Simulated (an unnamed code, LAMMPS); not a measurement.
# Charge trapping in glassy 61SiO2-13Al2O3-13Li2O-13Na2O (mol %) (101 atoms), part 3 of 4

Aim: add and remove one electron in glassy 61SiO2-13Al2O3-13Li2O-13Na2O (mol %) (101 atoms), with atoms held and relaxed, and read trapping energy and localisation.

unnamed code; Kohn-Sham DFT, PBE, PAW (set soft_2), plane waves.

The cell: 19 Si, 8 Al, 8 Li, 8 Na and 58 O. The quench rate of 20 K/ps far exceeds what a furnace or splat quench reaches. The starting topology of bonds comes from the classical model. The Brillouin zone is sampled at Γ only, in a cell whose shortest periodic width is 11 Å.

So far. Step 6 (An extra electron, atoms relaxed): The relaxation converged after 4 steps, 0.0180 eV below its start, with a largest force component of 0.047 eV/Å. Step 6 (An extra electron, atoms relaxed): An extra electron, atoms relaxed: the energy stands 7.59 eV above that of the reference, with a moment of 0.86 μB.

## Step 7: An extra electron, levels at the relaxed geometry

A single point at the new geometry gives levels and spin density.

The input, input.yaml:

```yaml
crystal:
  lattice:
    - [10.71328, 0.0, 0.0]
    - [0.0, 10.71328, 0.0]
    - [0.0, 0.0, 10.71328]
  atoms:
    - { symbol: Si, position: [0.10026, 0.17245, 0.41866] }
    - { symbol: Si, position: [0.15147, 0.51028, 0.23987] }
    - { symbol: Si, position: [0.52745, 0.67919, 0.0092] }
    - { symbol: Si, position: [0.30116, 0.29469, 0.13028] }
    - { symbol: Si, position: [0.63875, 0.46515, 0.36686] }
    - { symbol: Si, position: [0.07226, 0.14015, 0.12151] }
    [... 89 atom lines left out ...]
    - { symbol: O, position: [0.31681, 0.64877, 0.73004] }
    - { symbol: O, position: [0.06352, 0.51068, 0.36038] }
    - { symbol: O, position: [0.09957, 0.00011, 0.07142] }
    - { symbol: O, position: [0.83865, 0.74856, 0.76817] }
    - { symbol: O, position: [0.81234, 0.39674, 0.05164] }
    - { symbol: O, position: [0.36893, 0.18018, 0.20101] }
total_charge: -1
kpoints:
  mp_grid: { grid: [1, 1, 1] }
hamiltonian:
  xc: pbe
scf:
  occupations: { method: fermi_dirac, width: 0.01 }
  lower_state_search: "off"
output:
  forces: true
  stress: true
  populations: true
  dos:
    method: { smearing: { sigma: 0.08 } }
    de: 0.1
    projected: { site_lists: { Al: [Al], Li: [Li], Na: [Na], O: [O], Si: [Si] } }
  eigenvalues: true
  write_density: true
  write_potential: true
  volumetric_format: npy
magnetization:
  spin_polarized: true
  initial_magnetization: 1
```

The run is started by

```
> dft run input.yaml --threads 4 --pin off --max-ram 8192MiB --backend cpu --events-out ev --progress --plain --runs-dir out
```

Numbers of over 12 decimals in the logs are rounded to 6 here.

The log of the run:

```text
[...]
Crystal: 101 atoms, lattice volume = 1229.610 Å³
Basis set: ecut = 420 eV, 23871 PW (Γ), exchange–correlation on 144×144×144 points (8 copies of the dense FFT grid, shifted against one another)
Bands: 374, of which v1, the nominal top of the filled ones, is band 273 counted from 1 (272 counted from 0)
Symmetry: 1 space group operations
[...]
k-points: 1
[...]
Starting moments: Σ|m| = 1 μB on 101 of 101 sites
[...]
SCF iter   1: F=—  HF=-62984.943128 eV  |F-HF|=—  |Δ(HF+E_count)|=         —  Δρ=5.36e-2 (↑5.28e-2 ↓5.36e-2)  dr2=1.68e2  dr2_m=1.40e-2  M=1.000 μB ∫|m|=1.006 μB  β_m=1.00  ethr=3.10e-3  ⟨swp⟩=7.0  Hψ=3230  notcnv=0  defer=74
[...]
SCF iter   2: F=—  HF=-62946.914825 eV  |F-HF|=—  |Δ(HF+E_count)|=         —  Δρ=2.77e-2 (↑2.76e-2 ↓2.77e-2)  dr2=5.52e1  dr2_m=8.38e-4  M=1.000 μB ∫|m|=1.039 μB  β_m=0.30  ethr=3.10e-3  ⟨swp⟩=2.0  Hψ=1383  notcnv=0  defer=195
[...]
SCF iter   8: F=—  HF=-62929.026885 eV  |F-HF|=—  |Δ(HF+E_count)|=   6.20e-3  Δρ=3.52e-4 (↑3.52e-4 ↓3.45e-4)  dr2=3.55e-3  dr2_m=2.92e-4  M=0.921 μB ∫|m|=0.951 μB  β_m=0.30  ethr=2.40e-6  ⟨swp⟩=3.0  Hψ=1125  notcnv=0  defer=189
[...]
SCF iter  10: F=—  HF=-62929.031196 eV  |F-HF|=—  |Δ(HF+E_count)|=   2.92e-3  Δρ=6.22e-5 (↑6.22e-5 ↓5.21e-5)  dr2=2.68e-4  dr2_m=6.10e-6  M=0.899 μB ∫|m|=0.931 μB  β_m=0.77  ethr=4.01e-7  ⟨swp⟩=2.5  Hψ=1126  notcnv=0  defer=189
[...]
SCF iter  15: F=—  HF=-62929.033745 eV  |F-HF|=—  |Δ(HF+E_count)|=   3.49e-7  Δρ=1.51e-6 (↑1.51e-6 ↓1.30e-6)  dr2=1.10e-7  dr2_m=4.23e-9  M=0.865 μB ∫|m|=0.895 μB  β_m=0.90  ethr=1.42e-10  ⟨swp⟩=2.5  Hψ=1082  notcnv=0  defer=189
SCF iter  16: F=-62929.033745 eV  HF=-62929.033745 eV  |F-HF|=2.33e-8  |Δ(HF+E_count)|=   1.19e-7  Δρ=1.01e-6 (↑1.01e-6 ↓9.86e-7)  dr2=4.17e-8  dr2_m=1.26e-10  M=0.864 μB ∫|m|=0.895 μB  ethr=1.83e-11  ⟨swp⟩=20.0  Hψ=6667  notcnv=0
SCF 1 converged in 16 iterations: F = -62929.033745 eV  dr2 = 4.17e-8
[...]
SCF converged after 16 iterations
Magnetization: 0.8642 μB (272.9321 up, 272.0679 down)
Absolute magnetization: 0.8959 μB (∫|ρ↑−ρ↓|, with the PAW one-centre terms)
[...]
Per-site moments (μB) at R_I (Å): [(0.00136405, 0.668398), (0.000910267, 0.659310), (0.000847134, 0.644287), (0.000711103, 0.665942), (0.00132587, 0.672097), [...]
Free energy (F): -62929.033745 eV
[...]
Internal energy: -62929.028781 eV  (E = F + TS)
E sigma→0 (E₀):  -62929.031263 eV
Entropy (-TS):   -0.004964 eV (-0.049 meV/atom)
Fermi energy:    7.560556 eV
[...]
Σ components = -62929.033745   (vs F -62929.033745, Δ=0.00e0)
--- Forces (eV/Å), atoms counted from 1 ---
  atom   1  Si     0.00446200     0.00320241    -0.01413994
  atom   2  Si     0.01549244     0.01085500    -0.00342201
  atom   3  Si     0.00603213    -0.00879930    -0.00076164
  atom   4  Si     0.00303951     0.00448047     0.00434725
[...]
atom 101  O      0.00352022    -0.00295145    -0.00430329
  max |Σ_I F_I| component: 3.82e-5 eV/Å
--- Stress (GPa, compression-positive) ---
        2.075252       0.063683       1.395761
        0.063670      -0.295788      -0.902768
        1.395756      -0.902770       3.446192
  P = ⅓ Tr σ = 1.7419 GPa (17.419 kbar)
--- Band table (eV) ---
[...]
--- Löwdin populations: 101 sites ---
  site symbol       q [e]    m [muB]
     0     Si      2.3832     0.0060
     1     Si      2.3127     0.0044
     2     Si      2.2735     0.0042
[...]
100      O      6.8273     0.0023
  spilling = 0.010547 (of n_electrons = 545.000000)
```

It took 53 s on 4 threads of Arm Neoverse V1, shared host; peak memory 2.6 GiB.

An extra electron, levels at the relaxed geometry: the energy stands 7.59 eV above that of the reference, with a moment of 0.86 μB.

The levels nearest the highest filled one (over half full), pooled over k-points and spins:

```tsv
level less the highest filled one (eV)	occupation
-4.15	1
-3.93	1
-3.93	1
0	0.932
0.0524	0.068
1.42	0
1.52	0
1.60	0
```

Spin density in the ab plane at fractional z = 0.428, with atoms of Si and Al and Li and Na and O within 0.2 Å of it.

Ten even steps from '0' (-0.74 × 1e-3 e/Å³) to '9' (7.18 × 1e-3 e/Å³), each cell a mean:
```
211000111110110112222223344443
111112221111111101111222333321
211223321112111026411122222111
111223322122111039611111111111
112222221111111101111111111111
222222221111111111122211111111
222222211111112222222221111112
222221111111111111001112111112
221111111111111111571112112211
111111111111111101792112211111
100011111000111111111112221111
100001110000111122322111112211
110011111111111123553100011111
111111111111110001342132001111
221111112211101210121155101111
222110001111110210111011011112
222202520233321000111111122211
023204910234321111112222222100
012201200122222111111223332100
001111001111112211100123333100
232111111111111221011012344322
432011011110001221176112345544
421383012100231121033112355655
321351012201551011111123455654
```
Columns run along a (10.7 Å), rows up along b (10.7 Å). Atoms in or near the plane, at fractional coordinates: Si at (0.10, 0.17), Al at (0.29, 0.93), Al at (0.36, 0.36), Li at (0.01, 0.90), Na at (0.89, 0.64), O at (0.57, 0.86), O at (0.77, 0.41), O at (0.22, 0.26).

## Step 8: Neutral at the geometry of the electron

The neutral cell at the new geometry gives the energy of that geometry without the charge.

The input, input.yaml:

```yaml
crystal:
  lattice:
    - [10.71328, 0.0, 0.0]
    - [0.0, 10.71328, 0.0]
    - [0.0, 0.0, 10.71328]
  atoms:
    [... the 101 atom lines of step 7 ...]
kpoints:
  mp_grid: { grid: [1, 1, 1] }
hamiltonian:
  xc: pbe
scf:
  occupations: { method: gaussian, width: 0.05 }
output:
  forces: true
  stress: true
  populations: true
  dos:
    method: { smearing: { sigma: 0.08 } }
    de: 0.1
    projected: { site_lists: { Al: [Al], Li: [Li], Na: [Na], O: [O], Si: [Si] } }
  eigenvalues: true
```

The log of the run:

```text
[...]
Crystal: 101 atoms, lattice volume = 1229.610 Å³
Basis set: ecut = 420 eV, 23871 PW (Γ), exchange–correlation on 144×144×144 points (8 copies of the dense FFT grid, shifted against one another)
Bands: 373, of which v1, the nominal top of the filled ones, is band 272 counted from 1 (271 counted from 0)
Symmetry: 1 space group operations
[...]
k-points: 1
[...]
SCF iter   1: F=—  HF=-62936.585319 eV  |F-HF|=—  |Δ(HF+E_count)|=         —  Δρ=1.77e-3  dr2=3.60e-2  ethr=1.77e-3  ⟨swp⟩=5.0  Hψ=1477  notcnv=0  defer=94
[...]
SCF iter   8: F=—  HF=-62936.602257 eV  |F-HF|=—  |Δ(HF+E_count)|=   5.48e-7  Δρ=3.92e-6  dr2=1.70e-7  ethr=1.25e-10  ⟨swp⟩=2.0  Hψ=535  notcnv=0  defer=94
SCF iter   9: F=-62936.602257 eV  HF=-62936.602257 eV  |F-HF|=4.73e-9  |Δ(HF+E_count)|=   5.77e-8  Δρ=1.33e-6  dr2=1.89e-8  ethr=1.84e-11  ⟨swp⟩=16.0  Hψ=2311  notcnv=0
SCF 1 converged in 9 iterations: F = -62936.602257 eV  dr2 = 1.89e-8
[...]
SCF converged after 9 iterations
Free energy (F): -62936.602257 eV
[...]
Internal energy: -62936.602257 eV  (E = F + TS)
E sigma→0 (E₀):  -62936.602257 eV
Fermi energy:    5.620345 eV
[...]
Σ components = -62936.602257   (vs F -62936.602257, Δ=0.00e0)
--- Forces (eV/Å), atoms counted from 1 ---
  atom   1  Si     0.28042158     0.00415862    -0.09688420
  atom   2  Si     0.10293788     0.07899638    -0.04386355
  atom   3  Si    -0.04094756    -0.03054117    -0.00085599
  atom   4  Si     0.04458437     0.05461345    -0.00138523
[...]
atom 101  O      0.00592777     0.00132038    -0.01497664
  max |Σ_I F_I| component: 1.76e-5 eV/Å
--- Stress (GPa, compression-positive) ---
        1.929061       0.064106       1.448804
        0.064093      -0.596130      -0.967586
        1.448799      -0.967587       3.334516
  P = ⅓ Tr σ = 1.5558 GPa (15.558 kbar)
--- Band table (eV) ---
[...]
--- Löwdin populations: 101 sites ---
  site symbol       q [e]
     0     Si      2.3777
     1     Si      2.3053
     2     Si      2.2663
[...]
100      O      6.8250
  spilling = 0.010499 (of n_electrons = 544.000000)
```

It took 20 s on 4 threads; peak memory 1.6 GiB; 74 s of CPU time.

Neutral at the geometry of the electron: the energy stands 0.0205 eV above that of the reference.

## Step 9: An extra hole, atoms held

The electron count changes by one with the atoms held: a vertical process, on a uniform background, with spin and a narrow Fermi–Dirac smearing. Its energy against the neutral cell hangs on the program's zero of potential.

input.yaml, as its differences from that of step 8:

```diff
@@ -6,3 +6,4 @@
   atoms:
-    [... the 101 atom lines of step 7 ...]
+    [... the 101 atom lines of step 4 ...]
+total_charge: 1
 kpoints:
@@ -12,3 +13,4 @@
 scf:
-  occupations: { method: gaussian, width: 0.05 }
+  occupations: { method: fermi_dirac, width: 0.01 }
+  lower_state_search: "off"
 output:
@@ -22 +24,7 @@
   eigenvalues: true
+  write_density: true
+  write_potential: true
+  volumetric_format: npy
+magnetization:
+  spin_polarized: true
+  initial_magnetization: 1
```

The log of the run:

```text
[...]
Crystal: 101 atoms, lattice volume = 1229.610 Å³
Basis set: ecut = 420 eV, 23871 PW (Γ), exchange–correlation on 144×144×144 points (8 copies of the dense FFT grid, shifted against one another)
Bands: 373, of which v1, the nominal top of the filled ones, is band 272 counted from 1 (271 counted from 0)
Symmetry: 1 space group operations
[...]
k-points: 1
[...]
Starting moments: Σ|m| = 1 μB on 101 of 101 sites
[...]
SCF iter   1: F=—  HF=-63002.031717 eV  |F-HF|=—  |Δ(HF+E_count)|=         —  Δρ=5.75e-2 (↑5.67e-2 ↓5.75e-2)  dr2=1.87e2  dr2_m=3.68e-1  M=1.000 μB ∫|m|=1.042 μB  β_m=1.00  ethr=3.10e-3  ⟨swp⟩=6.0  Hψ=3214  notcnv=0  defer=74
[...]
SCF iter   2: F=—  HF=-62959.219834 eV  |F-HF|=—  |Δ(HF+E_count)|=         —  Δρ=3.13e-2 (↑2.90e-2 ↓3.13e-2)  dr2=6.26e1  dr2_m=3.04e-1  M=0.193 μB ∫|m|=0.367 μB  β_m=0.30  ethr=3.10e-3  ⟨swp⟩=2.5  Hψ=1388  notcnv=0  defer=194
[...]
spin=Collinear: Kerker preconditioning applied to the charge; magnetization (m = ρ↑ − ρ↓) channel mixes plain (no charge-response kernel on spin).
SCF iter   3: F=—  HF=-62951.974127 eV  |F-HF|=—  |Δ(HF+E_count)|=    7.25e0  Δρ=2.30e-2 (↑2.11e-2 ↓2.30e-2)  dr2=3.97e1  dr2_m=2.73e-1  M=0.999 μB ∫|m|=1.084 μB  β_m=0.30  ethr=3.10e-3  ⟨swp⟩=3.0  Hψ=1378  notcnv=0  defer=194
SCF iter   4: F=—  HF=-62947.019952 eV  |F-HF|=—  |Δ(HF+E_count)|=    4.95e0  Δρ=1.81e-2 (↑1.35e-2 ↓1.81e-2)  dr2=2.47e1  dr2_m=3.44e-1  M=0.746 μB ∫|m|=0.885 μB  β_m=0.30  ethr=3.10e-3  ⟨swp⟩=2.0  Hψ=1028  notcnv=0  defer=194
[...]
SCF iter  14: F=—  HF=-62940.006351 eV  |F-HF|=—  |Δ(HF+E_count)|=   1.08e-2  Δρ=1.88e-3 (↑1.79e-3 ↓1.88e-3)  dr2=2.28e-1  dr2_m=1.20e-2  M=0.999 μB ∫|m|=1.090 μB  β_m=0.30  ethr=9.46e-5  ⟨swp⟩=2.5  Hψ=581  notcnv=0  defer=186
[...]
SCF iter  18: F=—  HF=-62940.010503 eV  |F-HF|=—  |Δ(HF+E_count)|=   2.04e-3  Δρ=1.71e-3 (↑5.25e-4 ↓1.71e-3)  dr2=1.22e-1  dr2_m=6.37e-3  M=1.000 μB ∫|m|=1.107 μB  β_m=0.23  ethr=2.92e-5  ⟨swp⟩=3.0  Hψ=940  notcnv=0  defer=186
[...]
SCF iter  36: F=-62939.996627 eV  HF=-62939.996627 eV  |F-HF|=1.36e-8  |Δ(HF+E_count)|=   1.85e-9  Δρ=9.20e-7 (↑1.24e-7 ↓9.20e-7)  dr2=1.72e-8  dr2_m=2.46e-9  M=1.000 μB ∫|m|=1.107 μB  β_m=0.27  ethr=3.33e-12  ⟨swp⟩=5.0  Hψ=3471  notcnv=0
SCF iter  37: F=-62939.996627 eV  HF=-62939.996627 eV  |F-HF|=7.42e-10  |Δ(HF+E_count)|=  8.73e-11  Δρ=2.90e-7 (↑9.53e-8 ↓2.90e-7)  dr2=1.53e-9  dr2_m=2.77e-10  M=1.000 μB ∫|m|=1.107 μB  ethr=3.17e-12  ⟨swp⟩=5.0  Hψ=2829  notcnv=0
SCF 1 converged in 37 iterations: F = -62939.996627 eV  dr2 = 1.53e-9
[...]
SCF converged after 37 iterations
Magnetization: 0.9999 μB (272.0000 up, 271.0000 down)
Absolute magnetization: 1.1075 μB (∫|ρ↑−ρ↓|, with the PAW one-centre terms)
[...]
Per-site moments (μB) at R_I (Å): [(-5.934844994576467e-5, 0.667286), (-0.000136117, 0.659743), (-2.003523437562679e-6, 0.644036), (-5.516879382527037e-5, 0.665997), (-4.860522610438663e-5, 0.672025), [...]
Free energy (F): -62939.996627 eV
[...]
Internal energy: -62939.985006 eV  (E = F + TS)
E sigma→0 (E₀):  -62939.990816 eV
Entropy (-TS):   -0.011621 eV (-0.115 meV/atom)
Fermi energy:    3.245298 eV
[...]
Σ components = -62939.996627   (vs F -62939.996627, Δ=0.00e0)
--- Forces (eV/Å), atoms counted from 1 ---
  atom   1  Si    -0.18291323    -0.01973640    -0.13335236
  atom   2  Si     0.09165458    -0.09386766    -0.15415365
  atom   3  Si    -0.04574699    -0.05082894     0.04141349
  atom   4  Si    -0.08324813    -0.07103492     0.08969342
[...]
atom 101  O      0.01494022     0.00811842    -0.01491149
  max |Σ_I F_I| component: 4.36e-5 eV/Å
--- Stress (GPa, compression-positive) ---
        2.657336       0.104672       1.428963
        0.104659       0.109724      -0.933583
        1.428958      -0.933583       4.152613
  P = ⅓ Tr σ = 2.3066 GPa (23.066 kbar)
--- Band table (eV) ---
[...]
--- Löwdin populations: 101 sites ---
  site symbol       q [e]    m [muB]
     0     Si      2.3724    -0.0006
     1     Si      2.3006    -0.0011
     2     Si      2.2621    -0.0002
[...]
100      O      6.8190     0.0053
  spilling = 0.010395 (of n_electrons = 543.000000)
```

The job ended after 82 s (4 threads; peak memory 2.6 GiB; 5.3 min of CPU time).

An extra hole, atoms held: the energy stands 3.37 eV below that of the reference, with a moment of 1.00 μB.

The levels nearest the highest filled one (over half full), pooled over k-points and spins:

```tsv
level less the highest filled one (eV)	occupation
-0.0901	1
-0.063	0.999
-0.0403	0.994
0	0.755
0.0221	0.252
4.43	0
4.44	0
5.95	0
```

Spin density in the ab plane at fractional z = 0.428, with atoms of Si and Al and Li and Na and O within 0.2 Å of it.

Ten even steps from '_' (-0.06 × 1e-2 e/Å³) to '@' (1.72 × 1e-2 e/Å³), each cell a mean:
```
____________________________________________________________
____________________________________________________________
__________________________________..::______________________
________________________________::..::______________________
____________________________________________________________
____________________________________________________________
____________________________________________________________
____________________________________________________________
____________________________________________________________
____________________....____________________________________
__________________..====::__________________________________
____....__________..****::__________________________________
____....____________::::..__________________________________
______________________________________________::..__________
______________________________..____________::::____________
______________________________..--..________________________
________..--==..________________....________________________
________..--**@@--__________________________________________
____________==##--__________________________________________
____________....____________________________________________
______________________________________::==..________________
______________________________________--**..________________
________....__________..--..____________..__________________
______..::..__________..::__________________________________
```
Columns run along a (10.7 Å), rows up along b (10.7 Å). Atoms in or near the plane, at fractional coordinates: Si at (0.10, 0.17), Al at (0.29, 0.93), Al at (0.36, 0.36), Li at (0.02, 0.89), Na at (0.89, 0.64), O at (0.58, 0.86), O at (0.77, 0.41), O at (0.22, 0.26).

(Continued in part 4 of 4.)

[Logs are printed without paths, hosts, clocks, repeated set-up lines and the standing remarks that a program may print on its own settings, such as how far it seeks lower states.]

[Hosts, paths, dates, database ids (printed as entryN), source tags and the programs' standing remarks are cut or masked in the printed files.]
